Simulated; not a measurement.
# Simulated STM of W(100)-c(2x2)-Au, hollow site, part 2 of 3

Wanted: filled- and empty-state images of W(100)-c(2x2)-Au, hollow site.

Plane-wave DFT, PBE, built-in PAW (the session's first sound run).

So far. Step 2 (Relaxation): The work function of the upper face is 4.68 eV.

### 3. Images and spectra

This step: plane-wave DFT, PBE, built-in PAW; Tersoff-Hamann images.

In the Tersoff-Hamann model the current follows the density of the states between the Fermi level and the bias, at the tip's place. That density is a faint tail, so the mesh is dense, empty bands are added and converged tightly, and narrow windows give the spectrum.

input.yaml

```yaml
crystal:
  lattice:
    - [4.4689148571, 0.0, 0.0]
    - [0.0, 4.4689148571, 0.0]
    - [0.0, 0.0, 25.3798096999]
  atoms:
    - { symbol: W, position: [0.0, 0.0, 0.3349118886] }
    - { symbol: W, position: [0.5, 0.5, 0.3349118886] }
    - { symbol: W, position: [0.0, 0.5, 0.3971660985] }
    - { symbol: W, position: [0.5, 0.0, 0.3971660985] }
    - { symbol: W, position: [0.0, 0.0, 0.4597105247] }
    - { symbol: W, position: [0.5, 0.5, 0.4597105247] }
    - { symbol: W, position: [0.0, 0.5, 0.5242442148] }
    - { symbol: W, position: [0.5, 0.0, 0.5222428596] }
    - { symbol: W, position: [0.0, 0.0, 0.5823030398] }
    - { symbol: W, position: [0.5, 0.5, 0.5823030398] }
    - { symbol: Au, position: [0.5, 0.0, 0.6524923894] }
kpoints:
  mp_grid: { grid: [14, 14, 1] }
hamiltonian:
  xc: pbe
scf:
  occupations: { method: fermi_dirac, width: 0.05 }
  convergence: { dr2_threshold: 1.0e-09 }
  n_extra_bands: 23
efield:
  axis: 3
  dipole_correction: true
  ramp_position: 0.97
  ramp_width: 0.06
output:
  band_densities:
    - { e_range: [-0.05, 0] }
    - { e_range: [-0.4, 0] }
    - { e_range: [-1.2, 0] }
    - { e_range: [0, 0.05] }
    - { e_range: [0, 0.4] }
    - { e_range: [0, 1.2] }
    - { e_range: [-2.0, -1.8] }
    - { e_range: [-1.8, -1.6] }
    - { e_range: [-1.6, -1.4] }
    - { e_range: [-1.4, -1.2] }
    - { e_range: [-1.2, -1.0] }
    - { e_range: [-1.0, -0.8] }
    - { e_range: [-0.8, -0.6] }
    - { e_range: [-0.6, -0.4] }
    - { e_range: [-0.4, -0.2] }
    - { e_range: [-0.2, 0.0] }
    - { e_range: [0.0, 0.2] }
    - { e_range: [0.2, 0.4] }
    - { e_range: [0.4, 0.6] }
    - { e_range: [0.6, 0.8] }
    - { e_range: [0.8, 1.0] }
    - { e_range: [1.0, 1.2] }
    - { e_range: [1.2, 1.4] }
    - { e_range: [1.4, 1.6] }
    - { e_range: [1.6, 1.8] }
    - { e_range: [1.8, 2.0] }
  band_residual_tolerance: 0.0001
  dos: { projected: true, e_range: [-5, 4] }
  write_potential: true
  write_density: true
  volumetric_format: npy
```

On the command line:

```sh
dft run input.yaml --threads 4 --pin off --max-ram 6144MiB --backend cpu --events-out ev --progress --plain --runs-dir out
```

Numbers of over 12 decimals in the logs are rounded to 6 here.

The log of the run:

```text
[...]
Crystal: 11 atoms, lattice volume = 506.865 Å³
Basis set: ecut = 420 eV, 9965 PW (Γ)
Bands: 103, of which v1, the nominal top of the filled ones, is band 80 counted from 1 (79 counted from 0)
Symmetry: 8 space group operations
[...]
k-points: 36 of 196
[...]
SCF iter   1: F=—  HF=-116988.227470 eV  |F-HF|=—  |Δ(HF+E_count)|=         —  Δρ=8.35e-3  dr2=5.48e0  ethr=1.77e-3  p=-0.024 e·Å  D=-8.55e-3 V/Å  ΔV_dip=0.22 eV  dr2_dipole=2.28e0  V_vac-E_F(+/−)=4.62/4.40 eV  ⟨swp⟩=8.9  Hψ=17124  notcnv=0  defer=131
[...]
SCF iter  12: F=-116988.127221 eV  HF=-116988.127221 eV  |F-HF|=7.28e-11  |Δ(HF+E_count)|=   1.32e-9  Δρ=1.09e-7  dr2=1.54e-10  ethr=1.00e-12  p=-0.050 e·Å  D=-1.77e-2 V/Å  ΔV_dip=0.45 eV  dr2_dipole=2.86e-11  V_vac-E_F(+/−)=4.68/4.23 eV  ⟨swp⟩=17.6  Hψ=14822  notcnv=0
SCF 1 converged in 12 iterations: F = -116988.127221 eV  dr2 = 1.54e-10
[...]
NSCF: frozen V_eff on 7 k-points
efield: sawtooth ramp at fractional position 0.9700 (kept from the solve that this one continues, or follows in the run), width 0.0600; the density the first Hamiltonian is built on has a dipole p = -0.050 e·Å; the dipole correction subtracts the counter field D = -1.77e-2 V/Å, which shifts the + side's vacuum level by +0.45 eV against the − side's; the planar-averaged density in the ramp window peaks in size at 3.2e-6 e/Å³
WARN: The output density's exchange-correlation potential varies sharply where the density is thin. Do not read a vacuum level from v_tot or v_xc, or from such a field of the output density. On a cell that repeats whose density bears no net charge and no dipole along the vacuum's axis use v_es (v_loc + v_h of the components); under efield.dipole_correction with no amplitude use v_es + v_field, which holds any externa [...]
SCF converged after 12 iterations
Free energy (F): -116988.127221 eV
[...]
Internal energy: -116988.022084 eV  (E = F + TS)
E sigma→0 (E₀):  -116988.074653 eV
Entropy (-TS):   -0.105136 eV (-9.558 meV/atom)
Fermi energy:    4.914800 eV
Dipole field:    D = -0.017699 V/Å  (p = -0.049576 e·Å, saw-weighted, corrected)
Work function:   Φ+ = 4.6839 eV   Φ− = 4.2347 eV
[...]
--- Band table (eV; the first three rows and the last of 36) ---
  k-point 0: bands = [... 76 lower, 4.6163, 4.7493, 4.9895, 4.9895, 5.1061, 6.4915, 6.5029, 6.5029, ... 19 higher]
  k-point 1: bands = [... 76 lower, 4.5086, 4.7189, 4.8287, 5.1305, 5.4273, 6.1645, 6.3186, 6.3724, ... 19 higher]
  k-point 2: bands = [... 76 lower, 4.4948, 4.6847, 4.8401, 5.4303, 5.7150, 5.8208, 5.8731, 6.0637, ... 19 higher]
  k-point 35: bands = [... 76 lower, 4.7463, 4.7668, 4.9458, 4.9458, 5.1313, 5.7558, 5.7558, 5.8172, ... 19 higher]
--- Band densities, each state counted as filled ---
  window                                       electrons  max residual (eV)  cut levels
  e_range: [-0.05, 0]                           0.795918             5.0e-6           0
  e_range: [-0.4, 0]                            4.612245             5.0e-6           0
  e_range: [-1.2, 0]                           12.010204             5.0e-6           0
  e_range: [0, 0.05]                            0.551020             9.9e-6           0
  e_range: [0, 0.4]                             4.061224             4.4e-5           0
  e_range: [0, 1.2]                            12.765306             4.4e-5           0
  e_range: [-2, -1.8]                           2.367347             2.9e-6           0
  e_range: [-1.8, -1.6]                         1.857143             2.9e-6           0
  e_range: [-1.6, -1.4]                         2.520408             2.8e-6           0
  e_range: [-1.4, -1.2]                         1.693878             2.7e-6           0
  e_range: [-1.2, -1]                           1.571429             2.7e-6           0
  e_range: [-1, -0.8]                           1.418367             2.9e-6           0
  e_range: [-0.8, -0.6]                         1.928571             2.9e-6           0
  e_range: [-0.6, -0.4]                         2.479592             2.9e-6           0
  e_range: [-0.4, -0.2]                         2.336735             2.8e-6           0
  e_range: [-0.2, 0]                            2.275510             5.0e-6           0
  e_range: [0, 0.2]                             2.500000             3.0e-5           0
  e_range: [0.2, 0.4]                           1.561224             4.4e-5           0
  e_range: [0.4, 0.6]                           1.632653             4.3e-5           0
  e_range: [0.6, 0.8]                           2.489796             4.3e-5           0
  e_range: [0.8, 1]                             2.693878             3.4e-5           0
  e_range: [1, 1.2]                             1.887755             3.2e-5           0
  e_range: [1.2, 1.4]                           2.132653             4.9e-5           0
  e_range: [1.4, 1.6]                           2.397959             3.5e-5           0
  e_range: [1.6, 1.8]                           2.602041             2.7e-5           0
  e_range: [1.8, 2]                             2.908163             4.3e-5           0
```

The job ended after 61 s (4 threads of Intel Xeon Platinum 8488C (Sapphire Rapids), shared host; peak memory 2.6 GiB).

In the SCF lines HF is the Harris–Foulkes energy and dr2 the Hartree energy of the density residual, in eV; the loop may stop once dr2 is under the threshold and the program's other checks hold. Hψ counts applications of the Hamiltonian.

This step gave:

```yaml
energy_at_zero_smearing: -116988.0747 eV
work_function_upper_face: 4.684 eV
work_function_lower_face: 4.235 eV
dipole_along_the_normal: -0.04958 e·Å
decay_constant_at_minus_0p05_v: 1.197 Å⁻¹
decay_constant_at_minus_0p4_v: 1.223 Å⁻¹
decay_constant_at_minus_1p2_v: 1.257 Å⁻¹
decay_constant_at_plus_0p05_v: 1.242 Å⁻¹
decay_constant_at_plus_0p4_v: 1.193 Å⁻¹
decay_constant_at_plus_1p2_v: 1.161 Å⁻¹
step_between_the_vacuum_levels: 0.4492 eV
```

Tip height over the top atom over a1 and a2. Constant current at the density 1.388e-07 e/Å^3, sample bias +0.05 V.

Ten even steps from '_' (4.17 Å) to '@' (4.73 Å), each cell a mean:
```
======++++****##%%%%%%@@@@@@@@@@@@@@@@@@%%%%%%##****++++====
======++++****####%%%%@@@@@@@@@@@@@@@@@@%%%%####****++++====
========++++**####%%%%%%@@@@@@@@@@@@@@%%%%%%####**++++======
------====++++**######%%%%%%%%%%%%%%%%%%######**++++====----
--------====++++****######%%%%%%%%%%######****++++====------
::::::----====++++******##############******++++====----::::
....::::::----==++++++******************++++++==----::::::..
........::::----====++++++++******++++++++====----::::......
______....::::----========++++++++++========----::::....____
________....::::------==================------::::....______
________......::::----==================----::::......______
________....::::------==================------::::....______
______......::::----======++++++++++======----::::......____
__......::::----======++++++++++++++++++======----::::......
......::::----====++++******************++++====----::::....
::::::::----==++++******##############******++++==----::::::
::::----====++++****########%%%%%%########****++++====----::
------====++++****####%%%%%%%%%%%%%%%%%%####****++++====----
----====++++****####%%%%%%@@@@@@@@@@%%%%%%####****++++====--
======++++****####%%%%@@@@@@@@@@@@@@@@@@%%%%####****++++====
======++++****##%%%%%%@@@@@@@@@@@@@@@@@@%%%%%%##****++++====
======++++**####%%%%@@@@@@@@@@@@@@@@@@@@@@%%%%####**++++====
```
Columns: a1 from 0 to 0.967; rows upwards: a2 from 0 to 0.967.

Tip height over the top atom over a1 and a2. Constant current at the density 7.283e-06 e/Å^3, sample bias +1.2 V.

Ten even steps from '_' (4.24 Å) to '@' (4.65 Å), each cell a mean:
```
********######%%%%%%@@@@@@@@@@@@@@@@@@@@@@%%%%%%######******
**********####%%%%%%@@@@@@@@@@@@@@@@@@@@@@%%%%%%####********
++++++******####%%%%%%@@@@@@@@@@@@@@@@@@%%%%%%####******++++
++++++++++****######%%%%%%@@@@@@@@@@%%%%%%######****++++++++
========++++****######%%%%%%%%%%%%%%%%%%######****++++======
------======++++****######%%%%%%%%%%######****++++======----
::::::----====++++****##################****++++====----::::
......::::--====++++******##########******++++====--::::....
____....::::--====++++******************++++====--::::....__
______....::::--====++++**************++++====--::::....____
________..::::--====++++**************++++====--::::..______
______....::::--====++++**************++++====--::::....____
______....::----==++++******************++++==----::....____
......::::----==++++********######********++++==----::::....
::::::------==++++******##############******++++==------::::
--------====++++****########%%%%%%########****++++====------
========++++++****####%%%%%%%%%%%%%%%%%%####****++++++======
====++++++****######%%%%%%%%@@@@@@%%%%%%%%######****++++++==
++++++++****######%%%%%%@@@@@@@@@@@@@@%%%%%%######****++++++
**********######%%%%@@@@@@@@@@@@@@@@@@@@@@%%%%######********
********######%%%%%%@@@@@@@@@@@@@@@@@@@@@@%%%%%%######******
********######%%%%%%@@@@@@@@@@@@@@@@@@@@@@%%%%%%######******
```
Columns: a1 from 0 to 0.967; rows upwards: a2 from 0 to 0.967.

Tip height over the top atom over a1 and a2. Constant current at the density 4.518e-07 e/Å^3, sample bias -0.05 V.

Ten even steps from '_' (4.31 Å) to '@' (4.65 Å), each cell a mean:
```
====++++++****####%%%%@@@@@@@@@@@@@@@@@@%%%%####****++++++==
======++++****####%%%%@@@@@@@@@@@@@@@@@@%%%%####****++++====
========++++****####%%%%%%@@@@@@@@@@%%%%%%####****++++======
------====++++****####%%%%%%%%%%%%%%%%%%####****++++====----
--------====++++****######%%%%%%%%%%######****++++====------
::::::------==++++******##############******++++==------::::
......::::----====++++******************++++====----::::....
........::::----====++++++++******++++++++====----::::......
______......::------====++++++++++++++====------::......____
________....::::------==================------::::....______
__________....::::----==================----::::....________
________....::::------==================------::::....______
________....::::----======++++++++++======----::::....______
____......::::----====++++++++++++++++++====----::::......__
......::::----====++++++**************++++++====----::::....
::::::::----====++++******##########******++++====----::::::
::::------==++++******########%%########******++++==------::
------====++++****####%%%%%%%%%%%%%%%%%%####****++++====----
========++++****####%%%%%%@@@@@@@@@@%%%%%%####****++++======
======++++****####%%%%%%@@@@@@@@@@@@@@%%%%%%####****++++====
======++++****####%%%%@@@@@@@@@@@@@@@@@@%%%%####****++++====
====++++++****##%%%%%%@@@@@@@@@@@@@@@@@@%%%%%%##****++++++==
```
Columns: a1 from 0 to 0.967; rows upwards: a2 from 0 to 0.967.

Tip height over the top atom over a1 and a2. Constant current at the density 4.135e-06 e/Å^3, sample bias -1.2 V.

Ten even steps from '_' (4.27 Å) to '@' (4.68 Å), each cell a mean:
```
======++++****####%%%%@@@@@@@@@@@@@@@@@@%%%%####****++++====
======++++****####%%%%@@@@@@@@@@@@@@@@@@%%%%####****++++====
========++++****####%%%%%%@@@@@@@@@@%%%%%%####****++++======
------====++++****####%%%%%%%%%%%%%%%%%%####****++++====----
--------====++++****######%%%%%%%%%%######****++++====------
::::::------==++++******##############******++++==------::::
....::::::----====++++******************++++====----::::::..
........::::----====++++++++++**++++++++++====----::::......
______......::------====++++++++++++++====------::......____
________....::::------==================------::::....______
__________....::::----==================----::::....________
________....::::------==================------::::....______
________....::::----======++++++++++======----::::....______
____......::::----====++++++++++++++++++====----::::......__
......::::----====++++++**************++++++====----::::....
::::::::----====++++******##########******++++====----::::::
::::------==++++****########%%%%%%########****++++==------::
------====++++****####%%%%%%%%%%%%%%%%%%####****++++====----
--======++++****####%%%%%%@@@@@@@@@@%%%%%%####****++++======
======++++****####%%%%%%@@@@@@@@@@@@@@%%%%%%####****++++====
======++++****####%%%%@@@@@@@@@@@@@@@@@@%%%%####****++++====
====++++++****##%%%%%%@@@@@@@@@@@@@@@@@@%%%%%%##****++++++==
```
Columns: a1 from 0 to 0.967; rows upwards: a2 from 0 to 0.967.

Density over a1 and a2. Constant height 4.5 Å over the top atom, sample bias -1.2 V.

Values in units of 1e-6 e/Å³, 12 rows by 16 columns, each cell a mean:
```
3.7 3.9 4.2 4.7 5.2 5.8 6.2 6.5 6.6 6.4 6.1 5.5 5.0 4.4 4.0 3.8
3.5 3.7 4.0 4.4 4.9 5.4 5.8 6.1 6.1 6.0 5.6 5.2 4.7 4.2 3.8 3.6
3.2 3.3 3.6 3.9 4.4 4.8 5.1 5.4 5.4 5.3 5.0 4.6 4.2 3.7 3.4 3.2
2.9 3.0 3.2 3.5 3.8 4.2 4.5 4.6 4.7 4.6 4.3 4.0 3.7 3.3 3.1 2.9
2.6 2.6 2.8 3.1 3.4 3.6 3.9 4.0 4.1 4.0 3.8 3.5 3.2 3.0 2.7 2.6
2.4 2.5 2.7 2.9 3.2 3.4 3.6 3.7 3.8 3.7 3.5 3.3 3.0 2.8 2.6 2.5
2.5 2.5 2.7 2.9 3.2 3.5 3.7 3.8 3.9 3.8 3.6 3.4 3.1 2.8 2.6 2.5
2.7 2.8 2.9 3.2 3.5 3.8 4.1 4.2 4.3 4.2 4.0 3.7 3.4 3.1 2.8 2.7
3.0 3.1 3.3 3.7 4.0 4.4 4.7 4.9 5.0 4.9 4.6 4.2 3.9 3.5 3.2 3.0
3.3 3.4 3.7 4.1 4.6 5.0 5.4 5.7 5.7 5.6 5.3 4.8 4.4 3.9 3.6 3.4
3.6 3.8 4.1 4.5 5.1 5.6 6.0 6.3 6.4 6.2 5.8 5.4 4.8 4.3 3.9 3.7
3.7 3.9 4.3 4.7 5.3 5.9 6.3 6.6 6.7 6.5 6.1 5.6 5.0 4.5 4.1 3.8
```
Columns: a1 from 0 to 0.967; rows upwards: a2 from 0 to 0.967.

(Continued in part 3 of 3.)

[Logs are printed without paths, hosts, clocks, repeated set-up lines and the standing remarks that a program may print on its own settings, such as how far it seeks lower states.]

[Hosts, paths, dates, database ids (printed as entryN), source tags and the programs' standing remarks are cut or masked in the printed files.]
